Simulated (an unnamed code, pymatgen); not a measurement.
## AgB: diffraction from a script

Wanted: positions, intensities and indices of the lines of AgB. A made-up structure: cell and coordinates come from a PBE relaxation of a made-up starting structure.

Library: pymatgen 2026.9.24; kinematic powder X-ray diffraction, neutral independent atoms without anomalous dispersion, Lorentz-polarisation factor of an unpolarised beam without monochromator.

## Run 1: X-rays of λ = 0.4959 Å

Contents of sample.cif:

```cif
data_sample
_cell_length_a 3.11022
_cell_length_b 6.22334
_cell_length_c 6.00761
_cell_angle_alpha 90.0000
_cell_angle_beta 90.0000
_cell_angle_gamma 90.0000
_space_group_name_H-M_alt 'Imma'
_space_group_IT_number 74
loop_
_space_group_symop_operation_xyz
  'x,y,z'
  '-x,-y,-z'
  '-x,-y+1/2,z'
  'x,y+1/2,-z'
  'x,-y,-z'
  '-x,y,z'
  '-x,y+1/2,-z'
  'x,-y+1/2,z'
  'x+1/2,y+1/2,z+1/2'
  '-x+1/2,-y+1/2,-z+1/2'
  '-x+1/2,-y,z+1/2'
  'x+1/2,y,-z+1/2'
  'x+1/2,-y+1/2,-z+1/2'
  '-x+1/2,y+1/2,z+1/2'
  '-x+1/2,y,-z+1/2'
  'x+1/2,-y,z+1/2'
loop_
_atom_site_label
_atom_site_type_symbol
_atom_site_fract_x
_atom_site_fract_y
_atom_site_fract_z
_atom_site_occupancy
  Ag1 Ag 0.500000 0.500000 0.500000 1
  B1 B 0.000000 0.750000 0.71625 1
```

File run.py:

```python
from pymatgen.analysis.diffraction.xrd import XRDCalculator
from pymatgen.core import Structure

s = Structure.from_file("sample.cif")
print(s.composition.formula, "|", len(s), "sites | density %.3f g/cm^3" % s.density)
calc = XRDCalculator(wavelength=0.4959, debye_waller_factors={"Ag": 0.28, "B": 0.69})
pat = calc.get_pattern(s, two_theta_range=(0, 25))
from math import pi
print("  2theta        Q        d        I  hkl")
for tt, d, i, hkls in zip(pat.x, pat.d_hkls, pat.y, pat.hkls):
    if i >= 1:
        print(f"{tt:8.3f} {2 * pi / d:8.4f} {d:8.4f} {i:8.2f}  " + " ".join("(" + " ".join(map(str, h["hkl"])) + ")x%d" % h["multiplicity"] for h in hkls))
```

```console
$ python run.py
```

```text
Ag4 B4 | 8 sites | density 6.779 g/cm^3
  2theta        Q        d        I  hkl
   6.577   1.4537   4.3223     2.30  (0 1 1)x4
   9.141   2.0192   3.1117    59.60  (0 2 0)x2
   9.470   2.0917   3.0038    55.46  (0 0 2)x2
  10.301   2.2749   2.7620   100.00  (1 0 1)x4
  13.176   2.9074   2.1611    59.17  (0 2 2)x4
  13.788   3.0418   2.0656    95.07  (1 2 1)x8
  16.937   3.7317   1.6837    26.68  (1 0 3)x4
  18.340   4.0385   1.5558    10.83  (0 4 0)x2
  18.349   4.0403   1.5551    10.82  (2 0 0)x2
  19.005   4.1835   1.5019     9.30  (0 0 4)x2
  19.278   4.2430   1.4808    30.79  (1 2 3)x8
  20.535   4.5168   1.3911    11.94  (2 2 0)x4
  20.679   4.5480   1.3815    11.79  (0 4 2)x4
  20.686   4.5497   1.3810    11.78  (2 0 2)x4
  21.079   4.6351   1.3556    24.03  (1 4 1)x8
  21.126   4.6453   1.3526    11.32  (0 2 4)x4
  22.657   4.9777   1.2623    21.39  (2 2 2)x8
```

Run time: 1.2 s on 4 threads of Intel(R) Xeon(R) Platinum 8375C CPU @ 2.90GHz (Ice Lake) (shared host), peak memory 0.21 GiB.

17 lines are printed; the strongest is 101 at 10.30° (d = 2.762 Å).

## Run 2

Contents of run.py:

```python
from pymatgen.analysis.diffraction.xrd import XRDCalculator
from pymatgen.core import Structure

s = Structure.from_file("sample.cif")
print(s.composition.formula, "|", len(s), "sites | density %.3f g/cm^3" % s.density)
calc = XRDCalculator(wavelength="CuKa", symprec=1.5)
pat = calc.get_pattern(s, two_theta_range=(0, 55))
print("2theta      d       I   hkl x multiplicity")
for tt, d, i, hkls in zip(pat.x, pat.d_hkls, pat.y, pat.hkls):
    if i >= 1:
        print("%7.3f %7.4f %7.2f  " % (tt, d, i) + " ".join("(" + " ".join(map(str, h["hkl"])) + ")x%d" % h["multiplicity"] for h in hkls))
```

```console
$ python run.py
```

```text
Ag4 B4 | 8 sites | density 6.779 g/cm^3
2theta      d       I   hkl x multiplicity
 20.548  4.3223    2.44  (0 1 1)x4
 28.689  3.1117   60.56  (0 2 0)x2
 29.742  3.0038   56.09  (0 0 2)x2
 32.415  2.7620  100.00  (1 0 1)x4
 41.798  2.1611   56.48  (0 2 2)x4
 43.827  2.0656   89.57  (1 2 1)x8
 54.499  1.6837   23.76  (1 0 3)x4
```

Time and hardware: 1.3 s on 4 threads of Intel(R) Xeon(R) Platinum 8375C CPU @ 2.90GHz (Ice Lake), with other jobs on the host, peak memory 0.21 GiB.

The tolerance is unsoundly loose, but the program finds the same group here.

## Run 3: X-rays of λ = 0.4959 Å

Changes to sample.cif:

```diff
@@ -3 +3 @@
-_cell_length_b 6.22334
+_cell_length_b 6.20467
```

File run.py:

```python
from pymatgen.analysis.diffraction.xrd import XRDCalculator
from pymatgen.core import Structure

s = Structure.from_file("sample.cif")
print(s.composition.formula, "|", len(s), "sites | density %.3f g/cm^3" % s.density)
calc = XRDCalculator(wavelength=0.4959, debye_waller_factors={"Ag": 0.28, "B": 0.69})
pat = calc.get_pattern(s, two_theta_range=(0, 25))
from math import pi
print("  2theta        Q        d        I  hkl")
for tt, d, i, hkls in zip(pat.x, pat.d_hkls, pat.y, pat.hkls):
    if i >= 1:
        print(f"{tt:8.3f} {2 * pi / d:8.4f} {d:8.4f} {i:8.2f}  " + " ".join("(" + " ".join(map(str, h["hkl"])) + ")x%d" % h["multiplicity"] for h in hkls))
```

```console
$ python run.py
```

```text
Ag4 B4 | 8 sites | density 6.799 g/cm^3
  2theta        Q        d        I  hkl
   6.587   1.4558   4.3160     2.29  (0 1 1)x4
   9.168   2.0253   3.1023    59.17  (0 2 0)x2
   9.470   2.0917   3.0038    55.46  (0 0 2)x2
  10.301   2.2749   2.7620   100.00  (1 0 1)x4
  13.195   2.9116   2.1580    58.92  (0 2 2)x4
  13.807   3.0458   2.0629    94.70  (1 2 1)x8
  16.937   3.7317   1.6837    26.68  (1 0 3)x4
  18.349   4.0403   1.5551    10.82  (2 0 0)x2
  18.396   4.0506   1.5512    10.73  (0 4 0)x2
  19.005   4.1835   1.5019     9.30  (0 0 4)x2
  19.291   4.2459   1.4798    30.72  (1 2 3)x8
  20.548   4.5195   1.3902    11.91  (2 2 0)x4
  20.686   4.5497   1.3810    11.78  (2 0 2)x4
  20.728   4.5588   1.3782    11.70  (0 4 2)x4
  21.128   4.6457   1.3525    23.85  (1 4 1)x8
  21.138   4.6479   1.3518    11.30  (0 2 4)x4
  22.668   4.9801   1.2617    21.36  (2 2 2)x8
```

Time and hardware: 1.3 s on 4 threads of Intel(R) Xeon(R) Platinum 8375C CPU @ 2.90GHz (Ice Lake), with other jobs on the host, peak memory 0.21 GiB.

17 lines are printed; the strongest is 101 at 10.30° (d = 2.762 Å), with strain component yy, fractional coordinates held, strain = -0.003.

## Run 4: X-rays of λ = 0.4959 Å

Changes to sample.cif:

```diff
@@ -3 +3 @@
-_cell_length_b 6.20467
+_cell_length_b 6.17356
```

```console
$ python run.py
```

```text
Ag4 B4 | 8 sites | density 6.834 g/cm^3
  2theta        Q        d        I  hkl
   6.603   1.4593   4.3055     2.27  (0 1 1)x4
   9.215   2.0355   3.0868    58.44  (0 2 0)x2
   9.470   2.0917   3.0038    55.46  (0 0 2)x2
  10.301   2.2749   2.7620   100.00  (1 0 1)x4
  13.228   2.9187   2.1527    58.50  (0 2 2)x4
  13.838   3.0526   2.0583    94.08  (1 2 1)x8
  16.937   3.7317   1.6837    26.68  (1 0 3)x4
  18.349   4.0403   1.5551    10.82  (2 0 0)x2
  18.490   4.0710   1.5434    10.55  (0 4 0)x2
  19.005   4.1835   1.5019     9.30  (0 0 4)x2
  19.314   4.2508   1.4781    30.61  (1 2 3)x8
  20.569   4.5241   1.3888    11.87  (2 2 0)x4
  20.686   4.5497   1.3810    11.78  (2 0 2)x4
  20.812   4.5770   1.3728    11.55  (0 4 2)x4
  21.158   4.6524   1.3505    11.26  (0 2 4)x4
  21.210   4.6635   1.3473    23.55  (1 4 1)x8
  22.687   4.9843   1.2606    21.30  (2 2 2)x8
```

Run time: 1.2 s on 4 threads of Intel(R) Xeon(R) Platinum 8375C CPU @ 2.90GHz (Ice Lake) (shared host), peak memory 0.21 GiB.

17 lines are printed; the strongest is 101 at 10.30° (d = 2.762 Å), with strain component yy, fractional coordinates held, strain = -0.008.

## Run 5: X-rays of λ = 0.4959 Å

Changes to sample.cif:

```diff
@@ -3 +3 @@
-_cell_length_b 6.17356
+_cell_length_b 6.12999
```

```console
$ python run.py
```

```text
Ag4 B4 | 8 sites | density 6.882 g/cm^3
  2theta        Q        d        I  hkl
   6.626   1.4644   4.2906     2.25  (0 1 1)x4
   9.280   2.0500   3.0650    57.44  (0 2 0)x2
   9.470   2.0917   3.0038    55.46  (0 0 2)x2
  10.301   2.2749   2.7620   100.00  (1 0 1)x4
  13.274   2.9288   2.1453    57.91  (0 2 2)x4
  13.882   3.0623   2.0518    93.22  (1 2 1)x8
  16.937   3.7317   1.6837    26.68  (1 0 3)x4
  18.349   4.0403   1.5551    10.82  (2 0 0)x2
  18.622   4.1000   1.5325    10.31  (0 4 0)x2
  19.005   4.1835   1.5019     9.30  (0 0 4)x2
  19.345   4.2577   1.4757    30.44  (1 2 3)x8
  20.599   4.5307   1.3868    11.82  (2 2 0)x4
  20.686   4.5497   1.3810    11.78  (2 0 2)x4
  20.930   4.6027   1.3651    11.33  (0 4 2)x4
  21.188   4.6588   1.3487    11.21  (0 2 4)x4
  21.326   4.6888   1.3400    23.12  (1 4 1)x8
  22.715   4.9902   1.2591    21.21  (2 2 2)x8
```

Run time: 1.2 s on 4 threads of Intel(R) Xeon(R) Platinum 8375C CPU @ 2.90GHz (Ice Lake) (shared host), peak memory 0.21 GiB.

17 lines are printed; the strongest is 101 at 10.30° (d = 2.762 Å), with strain component yy, fractional coordinates held, strain = -0.015.

**Reading.** The cell of run 1 is orthorhombic, Imma. All indices obey h+k+l=2n, so the lattice is body-centred (I). Further conditions: hk0: k=2n (conditions on zones mark glide planes, those on rows screw axes). Absences alone leave I2mb, Im2a, Imma and Immb; intensities must choose among them.

[Logs are printed without paths, hosts, clocks, repeated set-up lines and the standing remarks that a program may print on its own settings, such as how far it seeks lower states.]

[A formula made up here can match a known compound.]
